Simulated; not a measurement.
# Levels of theory for the phonons of BaCS3 (built on the sites of a database entry of BaCO3), part 4 of 4

Aim: how much do the phonons of BaCS3 (built on the sites of a database entry of BaCO3) hang on the functional and the potentials, and what does each cost?

DFT PBEsol, scalar-relativistic, plane waves, PAW (the session's first sound run).

So far, highest optical mode at the zone centre (no LO-TO term) (cm⁻¹): step 5 (a first phonon run, PBEsol, PAW) 906; step 7 (phonons at this level, cutoff 420 eV, level PBEsol, PAW) 906; step 9 (phonons at this level, cutoff 420 eV, level LDA, PAW) 913; step 11 (phonons at this level, cutoff 420 eV, level PBE, PAW) 900; step 13 (phonons at this level, cutoff 1115.67 eV, level PBEsol, PseudoDojo NC) 905.

The structure was built from a prototype and need not be the compound's stable phase.

**15. Phonons at this level, cutoff 1115.67 eV, level LDA, NC**

Level of this step: DFT LDA, scalar-relativistic, plane waves, norm-conserving pseudopotentials.

Phonons at this level's own cell.

File input.yaml:

```yaml
crystal:
  lattice:
    - [3.2004487201, 1.8477799301, 2.9599012068]
    - [-3.2004487201, 1.8477799301, 2.9599012068]
    - [0.0, -3.6955598601, 2.9599012068]
  atoms:
    - { symbol: Ba, position: [0.0993817953, 0.0993817953, 0.0993817953] }
    - { symbol: C, position: [0.4530005108, 0.4530005108, 0.4530005108] }
    - { symbol: S, position: [0.1380890521, 0.5987648109, 0.5987648109] }
    - { symbol: S, position: [0.5987648109, 0.1380890521, 0.5987648109] }
    - { symbol: S, position: [0.5987648109, 0.5987648109, 0.1380890521] }
kpoints:
  mp_grid: { grid: [8, 8, 8] }
hamiltonian:
  xc: lda
  pseudopotentials: { kind: nc }
scf:
  occupations: { method: fixed }
output:
  eigenvalues: true
phonons:
  method: dfpt
  dielectric: true
  rigid_motions: translations
```

Command:

```
$ dft run input.yaml --threads 8 --pin off --max-ram 14336MiB --backend cpu --events-out ev --progress --plain --runs-dir out
```

Numbers of over 12 decimals in the logs are rounded to 6 here.

Output:

```text
[...]
Crystal: 5 atoms, lattice volume = 105.024 Å³
Basis set: ecut = 1115.666836 eV, 8855 PW (Γ), exchange–correlation on 108×108×108 points (8 copies of the dense FFT grid, shifted against one another)
Bands: 21, of which v1, the nominal top of the filled ones, is band 16 counted from 1 (15 counted from 0)
Symmetry: 6 space group operations
k-points: 260 of 512 (irreducible under 1 space group operation, time reversal used)
[...]
ω (cm⁻¹)  modes    IR ((D/Å)²/amu)
[...]
optical modes at Γ + LO–TO along q̂ = [0.0000, 1.0000, 0.0000]:
      ω (cm⁻¹)  modes    IR ((D/Å)²/amu)
[...]
optical modes at Γ + LO–TO along q̂ = [0.0000, 0.0000, 1.0000]:
      ω (cm⁻¹)  modes    IR ((D/Å)²/amu)
[...]
301.82      2             0.4698
        490.66      1             0.6262
        532.97      1             0.8965
        910.94      2            49.5683
[key lines of the parts left out:]
SCF converged after 10 iterations
Free energy (F): -1834.687869 eV
Fermi energy:    7.298065 eV
```

Elapsed: 3.3 min, on 8 threads of Intel Xeon 6975P-C (Granite Rapids), shared host; peak memory 9.8 GiB.

The highest optical mode at the zone centre (no LO-TO term) is 910.9 cm⁻¹, +4.7 cm⁻¹ against the base run, at a volume -5.2 % from the base. Acoustic zeros apart, the lowest mode solved is real, 65.8 cm⁻¹.

**16. Relaxation at the next level, cutoff 780 eV, level PBE, JTH PAW**

PBE is the common GGA; it tends to give cells a little large. PAW datasets of another library (JTH) are used. The cell is relaxed at this level first, starting from the base cell; the level goes from PBEsol, PAW to PBE, JTH PAW, with a cutoff of 780 eV. More than one thing changes, so a shift can't be laid on one alone.

This step: DFT PBE, scalar-relativistic, plane waves, JTH PAW.

File input.yaml:

```yaml
crystal:
  lattice:
    - [3.239100286, 1.8700954221, 3.0470893306]
    - [-3.239100286, 1.8700954221, 3.0470893306]
    - [0.0, -3.7401908441, 3.0470893306]
  atoms:
    - { symbol: Ba, position: [0.1057380878, 0.1057380878, 0.1057380878] }
    - { symbol: C, position: [0.4513798268, 0.4513798268, 0.4513798268] }
    - { symbol: S, position: [0.1386496981, 0.5961166836, 0.5961166836] }
    - { symbol: S, position: [0.5961166836, 0.1386496981, 0.5961166836] }
    - { symbol: S, position: [0.5961166836, 0.5961166836, 0.1386496981] }
kpoints:
  mp_grid: { grid: [8, 8, 8] }
hamiltonian:
  xc: pbe
  pseudopotentials: { kind: paw, source: jth }
scf:
  occupations: { method: fixed }
output:
  forces: true
  stress: true
  eigenvalues: true
relax:
  adjacent_minimum: "off"
  f_tol: 0.001
  max_steps: 60
  cell: { stress_tol: 0.01 }
```

Output:

```text
[...]
cell:  # Å, volume = 129.1832 Å³
    - [3.297133, 1.903601, 3.430381]
    - [-3.297133, 1.903601, 3.430381]
    - [1.372509095132154e-17, -3.807201, 3.430381]
  atoms:
    - { symbol: Ba, position: [0.140116, 0.140116, 0.140116] }
    - { symbol: C, position: [0.441962, 0.441962, 0.441962] }
    - { symbol: S, position: [0.134738, 0.585592, 0.585592] }
    - { symbol: S, position: [0.585592, 0.134738, 0.585592] }
    - { symbol: S, position: [0.585592, 0.585592, 0.134738] }
[key lines of the parts left out:]
SCF converged after 8 iterations
Free energy (F): -8894.781445 eV
Fermi energy:    5.243874 eV
P = ⅓ Tr σ = 0.0030 GPa (0.030 kbar)
```

Run time: 61 s. Hardware: 8 threads; peak memory 1.2 GiB; 7.1 min of CPU time.

The volume is 25.84 Å³/atom, +16.6 % against the base level.

**17. Phonons at this level, cutoff 780 eV, level PBE, JTH PAW**

Phonons at this level's own cell.

File input.yaml:

```yaml
crystal:
  lattice:
    - [3.2971328528, 1.9036005401, 3.4303810053]
    - [-3.2971328528, 1.9036005401, 3.4303810053]
    - [0.0, -3.8072010802, 3.4303810053]
  atoms:
    - { symbol: Ba, position: [0.1401160668, 0.1401160668, 0.1401160668] }
    - { symbol: C, position: [0.4419621738, 0.4419621738, 0.4419621738] }
    - { symbol: S, position: [0.1347379852, 0.5855923771, 0.5855923771] }
    - { symbol: S, position: [0.5855923771, 0.1347379852, 0.5855923771] }
    - { symbol: S, position: [0.5855923771, 0.5855923771, 0.1347379852] }
kpoints:
  mp_grid: { grid: [8, 8, 8] }
hamiltonian:
  xc: pbe
  pseudopotentials: { kind: paw, source: jth }
scf:
  occupations: { method: fixed }
output:
  eigenvalues: true
phonons:
  method: dfpt
  dielectric: true
  rigid_motions: translations
```

Output:

```text
[...]
Crystal: 5 atoms, lattice volume = 129.183 Å³
Basis set: ecut = 780 eV, 6333 PW (Γ), exchange–correlation on 144×144×144 points (8 copies of the dense FFT grid, shifted against one another)
Bands: 21, of which v1, the nominal top of the filled ones, is band 16 counted from 1 (15 counted from 0)
Symmetry: 6 space group operations
[...]
ω (cm⁻¹)  modes    IR ((D/Å)²/amu)
[...]
optical modes at Γ + LO–TO along q̂ = [0.0000, 1.0000, 0.0000]:
      ω (cm⁻¹)  modes    IR ((D/Å)²/amu)
[...]
optical modes at Γ + LO–TO along q̂ = [0.0000, 0.0000, 1.0000]:
      ω (cm⁻¹)  modes    IR ((D/Å)²/amu)
[...]
310.08      2             0.4406
        501.48      1             0.0437
        527.57      1             0.6619
        896.34      2            31.7485
[key lines of the parts left out:]
SCF converged after 12 iterations
Free energy (F): -8894.781445 eV
Fermi energy:    5.243875 eV
```

It took 3.1 min on 8 threads; peak memory 6.3 GiB.

The highest optical mode at the zone centre (no LO-TO term) is 896.3 cm⁻¹, -9.9 cm⁻¹ against the base run, at a volume +16.6 % from the base. Acoustic zeros apart, the lowest mode solved is real, 82.7 cm⁻¹.

**18. The series together**

Times are for 8 threads of Intel Xeon 6975P-C (Granite Rapids), shared host. Results by setting:

```
no.                  level  highest optical mode at the zone centre (no LO-TO term) (cm⁻¹)  volume per atom (Å³)  lowest optical zone-centre mode (cm⁻¹)     time  memory (GiB)
  1            PBEsol, PAW                                                           906.3                 22.15                                   54.52     65 s           2.9
  2               LDA, PAW                                                           912.9                 21.02                                   65.83     64 s           2.8
  3               PBE, PAW                                                           900.5                 25.55                                   81.29     76 s           3.3
  4  PBEsol, PseudoDojo NC                                                           905.2                 22.14                                    54.5  3.7 min            10
  5                LDA, NC                                                           910.9                 21.00                                   65.75  3.3 min           9.8
  6           PBE, JTH PAW                                                           896.3                 25.84                                   82.73  3.1 min           6.3
```

**19. Results**

- highest optical mode at the zone centre (no LO-TO term), PBEsol, PAW: 906 cm⁻¹
- highest optical mode at the zone centre (no LO-TO term), LDA, PAW: 913 cm⁻¹
- highest optical mode at the zone centre (no LO-TO term), PBE, PAW: 900 cm⁻¹
- highest optical mode at the zone centre (no LO-TO term), PBEsol, PseudoDojo NC: 905 cm⁻¹
- highest optical mode at the zone centre (no LO-TO term), LDA, NC: 911 cm⁻¹
- highest optical mode at the zone centre (no LO-TO term), PBE, JTH PAW: 896 cm⁻¹

Across the rungs the highest optical mode at the zone centre (no LO-TO term) spans 896 cm⁻¹ (PBE, JTH PAW) to 913 cm⁻¹ (LDA, PAW), a spread of 1.8 % of the base value, while the cell spans 21.00 (LDA, NC) to 25.84 Å³/atom (PBE, JTH PAW). The phonon runs cost from 6 min (LDA, PAW) to 26 min (PBEsol, PseudoDojo NC) of CPU time. The lowest optical mode at Γ spans 54 cm⁻¹ (PBEsol, PseudoDojo NC) to 83 cm⁻¹ (PBE, JTH PAW). Spin-orbit coupling is left out, which can matter for the heavy elements here. The starting cell was built on a prototype and not taken from a measurement, so the phase need not exist. These are harmonic frequencies at zero temperature: anharmonic shifts, linewidths and thermal expansion are left out.

[Logs are printed without paths, hosts, clocks, repeated set-up lines and the standing remarks that a program may print on its own settings, such as how far it seeks lower states.]

[Hosts, paths, dates, database ids (printed as entryN), source tags and the programs' standing remarks are cut or masked in the printed files.]
